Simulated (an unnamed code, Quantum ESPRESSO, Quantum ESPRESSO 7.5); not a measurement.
**Charging honeycomb SiGe, 2 layers, AB stacking**

How does the Fermi level of honeycomb SiGe, 2 layers, AB stacking move as charge is added against a counter-electrode?

Method: plane-wave DFT, PBE, GBRV ultrasoft pseudopotentials (geometry by the unnamed code with PAW datasets; geometry under PBE-D3(BJ)), in Quantum ESPRESSO 7.5.

**1. Set-up**

The cell holds 4 atoms: 2 Ge and 2 Si. Cell: a = 3.950 Å, b = 3.950 Å, c = 20.460 Å, α = 90.0°, β = 90.0°, γ = 120.0°. It derives from SiGe. Vacuum lies along c.

This sheet is a model structure: its symmetry is held, and its stability is not tested here.

**2. Geometry from the unnamed code**

The geometry comes first, from a plane-wave PAW code, so that the later runs on this slab share one structure.

Contents of input.yaml:

```yaml
crystal:
  lattice:
    - [3.95, 0.0, 0.0]
    - [-1.975, 3.4208003449, 0.0]
    - [0.0, 0.0, 20.46]
  atoms:
    - { symbol: Ge, position: [0.6666666667, 0.3333333333, 0.3910068426] }
    - { symbol: Si, position: [0.3333333333, 0.6666666667, 0.4193548387] }
    - { symbol: Ge, position: [0.0, 0.0, 0.5806451613] }
    - { symbol: Si, position: [0.6666666667, 0.3333333333, 0.6089931574] }
kpoints:
  mp_grid: { grid: [12, 12, 1] }
hamiltonian:
  xc: pbe
  dispersion: d3bj
scf:
  occupations: { method: fermi_dirac, width: 0.05 }
  convergence: { dr2_threshold: 1.0e-08 }
efield:
  axis: 3
  dipole_correction: true
  ramp_position: 0.97
  ramp_width: 0.04
relax:
  f_tol: 0.01
  cell: { fix: [c, alpha, beta] }
output:
  write_potential: true
  write_density: true
  volumetric_format: npy
```

The run is started by

```
dft run input.yaml --threads 4 --pin off --max-ram 8192MiB --backend cpu --events-out ev --progress --plain --runs-dir out
```

Numbers of over 12 decimals in the logs are rounded to 6 here.

Log:

```text
Warning: relax.cell: scf.convergence.dr2_threshold = 1e-8 eV is looser than the 4e-10 eV advised for a relaxation that steers and ends on the stress (1e-10 eV for each atom of the cell: 4). What an SCF threshold leaves in a stress goes as its square root, and in the free energy as the threshold itself, and one threshold admits the most on a small cell: [figures from the program's tests cut] Set scf.convergence.dr2_threshold to 4e-10 eV or tighter. The threshold is an SCF's pass mark: one that does not reach it within its budget of iterations ends unconverged, or closes short of it on a stop that the run arms, and scf.convergence.dr2_threshold's page says what that costs each kind of run
Engine: dft, aarch64-unknown-linux-gnu
Pseudopotentials: kind: paw
Pseudopotential: Ge, paw, valence charge 14, recommended cutoff 420 eV (normal), Ge.paw
Pseudopotential: Si, paw, valence charge 4, recommended cutoff 420 eV (normal), Si.paw
Functional definition: PBE
  parameter kappa = 0.804
  parameter beta = 0.066725
  exchange = pbe_x(kappa = kappa, mu = beta*pi^2/3)
  correlation = pbe_c(beta = beta)
Crystal: 4 atoms, lattice volume = 276.459 Å³
Basis set: ecut = 420 eV, 5481 PW (Γ), exchange–correlation on 54×54×288 points (8 copies of the dense FFT grid, shifted against one another)
Bands: 22, of which v1, the nominal top of the filled ones, is band 18 counted from 1 (17 counted from 0)
Symmetry: 6 space group operations
Space group: P3m1 (ITA 156), of the structure as read, at distance tolerance 6.5e-5 Å
k-points: 19 of 144 (time reversal used)
Non-local potential: Ge, projectors of the file, l = 0: 2, l = 1: 2, l = 2: 3, l = 3: 1
Non-local potential: Si, projectors of the file, l = 0: 2, l = 1: 2, l = 2: 2
PAW form: soft (Blöchl's): semilocal exchange-correlation on the pseudo side does not see the compensation charge
PAW one-centre angular grid: Ge, 590 points (default); XC on 64 Gauss nodes
PAW one-centre angular grid: Si, 110 points (default); XC on 64 Gauss nodes
Initial density: superposition of atomic densities (neutral atoms: chi_scale 0, normalization atom), corrected by the library's trained network
Initial wavefunctions: pseudopotential atomic-orbital guess
Functional: x = pbe(κ = 0.804, μ = 0.219515), c = pbe(β = 0.066725)
SCF iter   1: F=—  HF=-9860.246010 eV  |F-HF|=—  |Δ(HF+E_count)|=         —  Δρ=2.11e-3  dr2=4.45e-2  ethr=1.77e-3  p=-0.026 e·Å  D=-1.73e-2 V/Å  ΔV_dip=0.35 eV  dr2_dipole=7.83e-3  V_vac-E_F(+/−)=4.87/4.51 eV  ⟨swp⟩=7.3  Hψ=2208  notcnv=0
efield: sawtooth ramp at fractional position 0.9700 (set: `efield.ramp_position`, or a place that a band, a saddle search or an elastic batch's reference lends), width 0.0400; the density the first Hamiltonian is built on has a dipole p = -0.026 e·Å; the dipole correction subtracts the counter field D = -1.73e-2 V/Å, which shifts the + side's vacuum level by +0.35 eV against the − side's; the planar-averaged density in the ramp window peaks in size at 1.8e-5 e/Å³
preconditioner: auto → LDOS  [metal: Δε(μ)=0.105 eV  Ē_g=7.078 eV  σ=0.050 eV  W_gap=0.47  n_scr=42 (ndim 8)  ℏωp=8.9 eV  f_vac=0.591  D(μ)=0.30/eV (n_scr^D=2)  β→1.0]
SCF iter   2: F=—  HF=-9860.271229 eV  |F-HF|=—  |Δ(HF+E_count)|=   2.52e-2  Δρ=3.14e-3  dr2=1.95e-1  ethr=1.24e-4  p=0.021 e·Å  D=1.41e-2 V/Å  ΔV_dip=-0.29 eV  dr2_dipole=3.19e-2  V_vac-E_F(+/−)=4.30/4.59 eV  ⟨swp⟩=3.7  Hψ=1080  notcnv=0
SCF iter   3: F=—  HF=-9860.241594 eV  |F-HF|=—  |Δ(HF+E_count)|=   2.96e-2  Δρ=6.12e-4  dr2=5.42e-3  ethr=1.24e-4  p=-0.013 e·Å  D=-8.58e-3 V/Å  ΔV_dip=0.18 eV  dr2_dipole=6.77e-4  V_vac-E_F(+/−)=4.79/4.61 eV  ⟨swp⟩=3.3  Hψ=794  notcnv=0
SCF iter   4: F=—  HF=-9860.240693 eV  |F-HF|=—  |Δ(HF+E_count)|=   9.00e-4  Δρ=1.31e-4  dr2=1.45e-4  ethr=1.51e-5  p=-0.008 e·Å  D=-5.30e-3 V/Å  ΔV_dip=0.11 eV  dr2_dipole=1.85e-5  V_vac-E_F(+/−)=4.71/4.60 eV  ⟨swp⟩=2.0  Hψ=524  notcnv=0
SCF iter   5: F=—  HF=-9860.240689 eV  |F-HF|=—  |Δ(HF+E_count)|=   4.18e-6  Δρ=7.75e-5  dr2=1.33e-4  ethr=4.02e-7  p=-0.010 e·Å  D=-6.39e-3 V/Å  ΔV_dip=0.13 eV  dr2_dipole=3.69e-5  V_vac-E_F(+/−)=4.71/4.58 eV  ⟨swp⟩=2.0  Hψ=568  notcnv=0
SCF iter   6: F=—  HF=-9860.240670 eV  |F-HF|=—  |Δ(HF+E_count)|=   1.96e-5  Δρ=1.46e-5  dr2=1.82e-6  ethr=3.69e-7  p=-0.009 e·Å  D=-5.65e-3 V/Å  ΔV_dip=0.12 eV  dr2_dipole=3.12e-7  V_vac-E_F(+/−)=4.71/4.60 eV  ⟨swp⟩=2.0  Hψ=495  notcnv=0
SCF iter   7: F=—  HF=-9860.240630 eV  |F-HF|=—  |Δ(HF+E_count)|=   3.95e-5  Δρ=4.42e-6  dr2=6.82e-8  ethr=5.06e-9  p=-0.009 e·Å  D=-5.72e-3 V/Å  ΔV_dip=0.12 eV  dr2_dipole=9.72e-10  V_vac-E_F(+/−)=4.71/4.59 eV  ⟨swp⟩=2.0  Hψ=761  notcnv=0
SCF iter   8: F=-9860.240630 eV  HF=-9860.240630 eV  |F-HF|=1.81e-8  |Δ(HF+E_count)|=   4.02e-8  Δρ=1.62e-6  dr2=5.66e-9  ethr=2.78e-11  p=-0.009 e·Å  D=-5.72e-3 V/Å  ΔV_dip=0.12 eV  dr2_dipole=1.34e-10  V_vac-E_F(+/−)=4.71/4.59 eV  ⟨swp⟩=9.0  Hψ=3053  notcnv=0
SCF 1 converged in 8 iterations: F = -9860.240630 eV  dr2 = 5.66e-9
  greatest PAW one-centre occupation: 0.998 electrons in one spin orbital (limit 2), on the Ge atom at site 0 (counted from 0), in its partial waves of l = 2
relax step   1: F+E_penalty+E_count = -9860.24063019 eV  Δ(F+E_penalty+E_count) = +0.000e0 eV  max|allowed force component| = 1.456e-1 eV/Å  Δτ_max = 0.0000 Å  P = -0.580 GPa  Ω = 276.459 Å³  fix = [c, alpha, beta]  reactions: c -0.280 GPa  (8 SCF iters, accepted)
Crystal: 4 atoms, lattice volume = 271.498 Å³
Basis set: ecut = 420 eV, 5409 PW (Γ), exchange–correlation on 54×54×288 points (8 copies of the dense FFT grid, shifted against one another)
Initial density: handed on by an earlier stage of this run
Initial wavefunctions: those handed on with the density
iter 1 solved again at ethr=6.28e-4 eV; its pass at ethr=3.10e-3 eV (dr2=2.26e-1 eV) is discarded
SCF iter   1: F=—  HF=-9860.323249 eV  |F-HF|=—  |Δ(HF+E_count)|=         —  Δρ=6.78e-3  dr2=2.31e-1  ethr=6.28e-4  p=-0.009 e·Å  D=-5.73e-3 V/Å  ΔV_dip=0.12 eV  dr2_dipole=3.49e-4  V_vac-E_F(+/−)=4.86/4.74 eV  ⟨swp⟩=1.1  Hψ=2844  notcnv=0
efield: sawtooth ramp at fractional position 0.9700 (set: `efield.ramp_position`, or a place that a band, a saddle search or an elastic batch's reference lends), width 0.0400; the density the first Hamiltonian is built on has a dipole p = -0.009 e·Å; the dipole correction subtracts the counter field D = -5.73e-3 V/Å, which shifts the + side's vacuum level by +0.12 eV against the − side's; the planar-averaged density in the ramp window peaks in size at 1.4e-5 e/Å³
[...]
SCF iter   7: F=—  HF=-9860.297224 eV  |F-HF|=—  |Δ(HF+E_count)|=   5.80e-8  Δρ=1.75e-6  dr2=2.36e-8  ethr=4.24e-10  p=-0.007 e·Å  D=-4.86e-3 V/Å  ΔV_dip=0.10 eV  dr2_dipole=6.91e-9  V_vac-E_F(+/−)=4.76/4.66 eV  ⟨swp⟩=2.0  Hψ=761  notcnv=0
SCF iter   8: F=-9860.297224 eV  HF=-9860.297224 eV  |F-HF|=5.16e-9  |Δ(HF+E_count)|=   1.50e-8  Δρ=5.54e-7  dr2=9.33e-10  ethr=2.78e-11  p=-0.007 e·Å  D=-4.86e-3 V/Å  ΔV_dip=0.10 eV  dr2_dipole=1.18e-10  V_vac-E_F(+/−)=4.76/4.66 eV  ⟨swp⟩=8.3  Hψ=2527  notcnv=0
SCF 3 converged in 8 iterations: F = -9860.297224 eV  dr2 = 9.33e-10
relax step   3: F+E_penalty+E_count = -9860.29722354 eV  Δ(F+E_penalty+E_count) = -3.176e-3 eV  max|allowed force component| = 2.449e-2 eV/Å  Δτ_max = 0.0644 Å  P = +0.125 GPa  Ω = 269.021 Å³  energy of the carried Pulay correction = +3.492e-4 eV  fix = [c, alpha, beta]  reactions: c +0.046 GPa  (8 SCF iters, accepted)
[...]
relax step   4: F+E_penalty+E_count = -9860.29772038 eV  Δ(F+E_penalty+E_count) = -4.968e-4 eV  max|allowed force component| = 1.873e-2 eV/Å  Δτ_max = 0.0192 Å  P = +0.052 GPa  Ω = 269.633 Å³  energy of the carried Pulay correction = +3.201e-4 eV  fix = [c, alpha, beta]  reactions: c -0.001 GPa  (7 SCF iters, accepted)
[...]
relax step   5: F+E_penalty+E_count = -9860.29766918 eV  Δ(F+E_penalty+E_count) = +5.121e-5 eV  max|allowed force component| = 3.105e-2 eV/Å  Δτ_max = 0.0068 Å  P = -0.019 GPa  Ω = 269.861 Å³  energy of the carried Pulay correction = +3.093e-4 eV  fix = [c, alpha, beta]  (6 SCF iters, rejected (line search))
[...]
relax step   6: F+E_penalty+E_count = -9860.29786518 eV  Δ(F+E_penalty+E_count) = -1.448e-4 eV  max|allowed force component| = 4.346e-3 eV/Å  Δτ_max = 0.0033 Å  P = +0.010 GPa  Ω = 269.909 Å³  energy of the carried Pulay correction = +3.070e-4 eV  fix = [c, alpha, beta]  reactions: c -0.012 GPa  (6 SCF iters, accepted)
Initial wavefunctions: pseudopotential atomic-orbital guess (no wavefunctions were taken with the density)
iter 1 solved again at ethr=3.92e-7 eV; its pass at ethr=3.10e-3 eV (dr2=1.41e-4 eV) is discarded
SCF iter   1: F=—  HF=-9860.297591 eV  |F-HF|=—  |Δ(HF+E_count)|=         —  Δρ=8.26e-6  dr2=3.27e-8  ethr=3.92e-7  p=-0.007 e·Å  D=-4.95e-3 V/Å  ΔV_dip=0.10 eV  dr2_dipole=2.16e-10  V_vac-E_F(+/−)=4.76/4.66 eV  ⟨swp⟩=4.6  Hψ=3653  notcnv=0
efield: sawtooth ramp at fractional position 0.9700 (set: `efield.ramp_position`, or a place that a band, a saddle search or an elastic batch's reference lends), width 0.0400; the density the first Hamiltonian is built on has a dipole p = -0.007 e·Å; the dipole correction subtracts the counter field D = -4.95e-3 V/Å, which shifts the + side's vacuum level by +0.10 eV against the − side's; the planar-averaged density in the ramp window peaks in size at 7.0e-6 e/Å³
eigensolver tolerance schedule: the retry pair's looser diagonalisation over-reported the residual by 4316.76 of it (diagonalisation noise at 1.20 of the residual, at the tolerance the schedule requests for it); recorded, not acted on — ethr = c·dr2/N_el stays at c = 1.0e-1
preconditioner: auto → LDOS  [insulator: Δε(μ)=0.385 eV  Ē_g=7.146 eV  σ=0.050 eV  W_gap=0.66  n_scr=30 (ndim 8)  ℏωp=9.0 eV  f_vac=0.607  D(μ)=0.46/eV (n_scr^D=2)  ε∞_Penn≈2.6  β→1.0]
SCF iter   2: F=—  HF=-9860.297580 eV  |F-HF|=—  |Δ(HF+E_count)|=   1.12e-5  Δρ=5.03e-6  dr2=4.80e-8  ethr=9.07e-11  p=-0.007 e·Å  D=-4.95e-3 V/Å  ΔV_dip=0.10 eV  dr2_dipole=2.48e-11  V_vac-E_F(+/−)=4.76/4.66 eV  ⟨swp⟩=3.0  Hψ=933  notcnv=0
SCF iter   3: F=—  HF=-9860.297580 eV  |F-HF|=—  |Δ(HF+E_count)|=   5.12e-8  Δρ=1.60e-6  dr2=1.42e-8  ethr=9.07e-11  p=-0.007 e·Å  D=-4.95e-3 V/Å  ΔV_dip=0.10 eV  dr2_dipole=5.32e-10  V_vac-E_F(+/−)=4.76/4.66 eV  ⟨swp⟩=2.0  Hψ=761  notcnv=0
SCF iter   4: F=-9860.297580 eV  HF=-9860.297580 eV  |F-HF|=3.45e-9  |Δ(HF+E_count)|=   5.30e-9  Δρ=4.45e-7  dr2=2.43e-9  ethr=2.78e-11  p=-0.007 e·Å  D=-4.94e-3 V/Å  ΔV_dip=0.10 eV  dr2_dipole=9.43e-10  V_vac-E_F(+/−)=4.76/4.66 eV  ⟨swp⟩=10.1  Hψ=2772  notcnv=0
SCF 7 converged in 4 iterations: F = -9860.297580 eV  dr2 = 2.43e-9
relax step   7: F+E_penalty+E_count = -9860.29758005 eV  Δ(F+E_penalty+E_count) = +2.851e-4 eV  max|allowed force component| = 4.346e-3 eV/Å  Δτ_max = 0.0000 Å  P = +0.009 GPa  Ω = 269.909 Å³  fix = [c, alpha, beta]  reactions: c -0.012 GPa  stress off target by 1.99e-2 GPa on what of the cell is left free  SCF on the basis re-selected at this cell (its energy is not comparable with the rows above)  (4 SCF iters)
basis re-selected at this cell: Δ(F+E_penalty+E_count) = +2.851e-4 eV, ΔP = -0.001 GPa vs the last step (what re-selecting the basis moved, of the pressure what is left beyond the Pulay correction that the steps carried, after the strain that the cell walked since its last selection, with what the two solves' SCF thresholds leave and, on support functions, any second-order correction that the steps lacked; it is no m [...]
SCF converged after 4 iterations
Free energy (F): -9860.297580 eV
Harris-Foulkes:  -9860.297580 eV  (|F-HF|=3.45e-9)
Internal energy: -9860.293404 eV  (E = F + TS)
E sigma→0 (E₀):  -9860.295492 eV
Entropy (-TS):   -0.004176 eV (-1.044 meV/atom)
Fermi energy:    -0.941208 eV
Dipole field:    D = -0.004980 V/Å  (p = -0.007429 e·Å, saw-weighted, corrected)
Work function:   Φ+ = 4.7638 eV   Φ− = 4.6619 eV
Levels:          The Fermi level and band energies are counted from a zero that moves with the ramp; work functions are not
--- Per-component energies (eV) ---
  E_band       = -593.165600
  E_kinetic    = 298.720441
  E_local      = -19938.249624  (includes V_loc(G=0)·N_el)
  E_nonlocal   = 887.984864
  E_hartree    = 9502.317326
  E_xc         = -258.882591
  E_vxc        = -218.913449  (∫ρ·V_xc dr)
  E_paw        = -5063.057690  (= ΣΔE_a)
  E_vpaw       = -627.348036  (= ΣTr[D̂ρ^β])
  E_aug_tail   = 0.000634  (compensation charges beyond the density's cutoff)
  E_efield     = 0.000018  (sawtooth field / dipole correction)
  E_vefield    = 0.004080  (∫n·V_field dr)
  E_ewald      = 4711.933064
  E_disp       = -1.059846  (pairwise vdW)
  E_smearing   = -0.004176  (= −TS)
  E_closure    = -0.000000  (closes the sum)
  Σ components = -9860.297580   (vs F -9860.297580, Δ=0.00e0)
--- Forces (eV/Å), atoms counted from 1 ---
  atom   1  Ge    -0.00000000    -0.00000000     0.00001293
  atom   2  Si     0.00000000     0.00000000     0.00435024
  atom   3  Ge    -0.00000000    -0.00000000    -0.00426170
  atom   4  Si     0.00000000     0.00000000    -0.00008318
  max |Σ_I F_I| component: 1.83e-5 eV/Å
--- Stress (GPa, compression-positive) ---
        0.019878       0.000000       0.000000
        0.000000       0.019878       0.000000
        0.000000       0.000000      -0.011965
  P = ⅓ Tr σ = 0.0093 GPa (0.093 kbar)
--- Band table (eV; the first three rows and the last of 19) ---
  k-point 0: bands = [... 14 lower, -1.4937, -1.4937, -1.4121, -1.4121, 0.5489, 0.8258, 1.4031, 2.4642]
  k-point 1: bands = [... 14 lower, -2.3103, -1.9710, -1.7213, -1.5092, 1.1756, 1.2956, 1.5576, 2.3273]
  k-point 2: bands = [... 14 lower, -3.5003, -2.2950, -2.1487, -1.8239, 1.1055, 1.3684, 1.8182, 2.8193]
  k-point 18: bands = [... 14 lower, -4.9676, -4.9428, -1.5241, -1.0078, -0.9737, -0.2345, 3.8020, 3.8537]
--- Relaxed structure (6 steps of the walk, 5 accepted, 1 SCFs on fresh bases) ---
  F+E_penalty+E_count = -9860.29758005 eV   max|allowed force component| = 4.346e-3 eV/Å   (the final SCF, on the basis selected at the relaxed cell)
  cell:  # Å, volume = 269.9092 Å³
    - [3.902930, 0, 0]
    - [-1.951465, 3.380036, 0]
    - [0, 0, 20.46]
  atoms:
    - { symbol: Ge, position: [0.666667, 0.333333, 0.399071] }
    - { symbol: Si, position: [0.333333, 0.666667, 0.431330] }
    - { symbol: Ge, position: [1.2843101064717724e-17, -9.251858538489116e-17, 0.568897] }
    - { symbol: Si, position: [0.666667, 0.333333, 0.600702] }
```

Wall time 26 s (4 threads of Arm Neoverse V1, shared host); peak memory 0.56 GiB; 78 s of CPU time.

Relaxation path:

```
step  energy less that of the first step (eV)  largest force component (eV/Å)  pressure (GPa)  volume (Å³)
   1                                   0.0000                          0.1456           -0.58       276.46
   2                                  -0.0534                          0.0870           -0.09       271.50
   3                                  -0.0566                          0.0245            0.13       269.02
   4                                  -0.0571                          0.0187            0.05       269.63
   5                                  -0.0570                          0.0311           -0.02       269.86
   6                                  -0.0572                          0.0043            0.01       269.91
  7*                                  -0.0570                          0.0043            0.01       269.91
```

Relaxation steps marked * repeat the geometry before them on a plane-wave basis chosen anew for their cell, so energy and pressure can jump there. Relaxation step 5 was tried and not accepted.

Forces are held to the 6 operations that the run works with; a distortion that breaks them can't arise in this run.

```
cell as run  before  after  change
      a (Å)   3.950  3.903  -1.2 %
      b (Å)   3.950  3.903  -1.2 %
```

The atoms that moved most (Å, along periodic axes as changes of fractional coordinates times the final cell, across vacuum about the mean position):

```
atom     dx     dy      dz  length
 Si2  0.000  0.000   0.245   0.245
 Ge3  0.000  0.000  -0.240   0.240
 Si4  0.000  0.000  -0.170   0.170
 Ge1  0.000  0.000   0.165   0.165
```

The relaxed structure:

```xyz
4
Lattice="3.9029 0.0000 0.0000 -1.9515 3.3800 0.0000 0.0000 0.0000 20.4600" Properties=species:S:1:pos:R:3
Ge    1.9515    1.1267    8.1650
Si    0.0000    2.2534    8.8250
Ge    0.0000    0.0000   11.6396
Si    1.9515    1.1267   12.2904
```

Read from the output:

- free energy: -9860.2976 eV
- energy at zero smearing: -9860.2955 eV
- smearing term TS: 0.004176 eV
- Fermi energy: -0.9412 eV
- gap by band count: 0.03403 eV
- symmetry operations: 6
- work function of the upper face: 4.764 eV
- work function of the lower face: 4.662 eV
- dipole along the normal: -0.007429 e·Å

(Part 1 of 5 ends here.)

[Logs are printed without paths, hosts, clocks, repeated set-up lines and the standing remarks that a program may print on its own settings, such as how far it seeks lower states.]

[Hosts, paths, dates, database ids (printed as entryN), source tags and the programs' standing remarks are cut or masked in the printed files.]

[Maps of the electrostatic potential energy from the unnamed code leave out the sawtooth potential of an applied field or a dipole correction, so their vacuum need not be flat; planar profiles and work functions include it.]
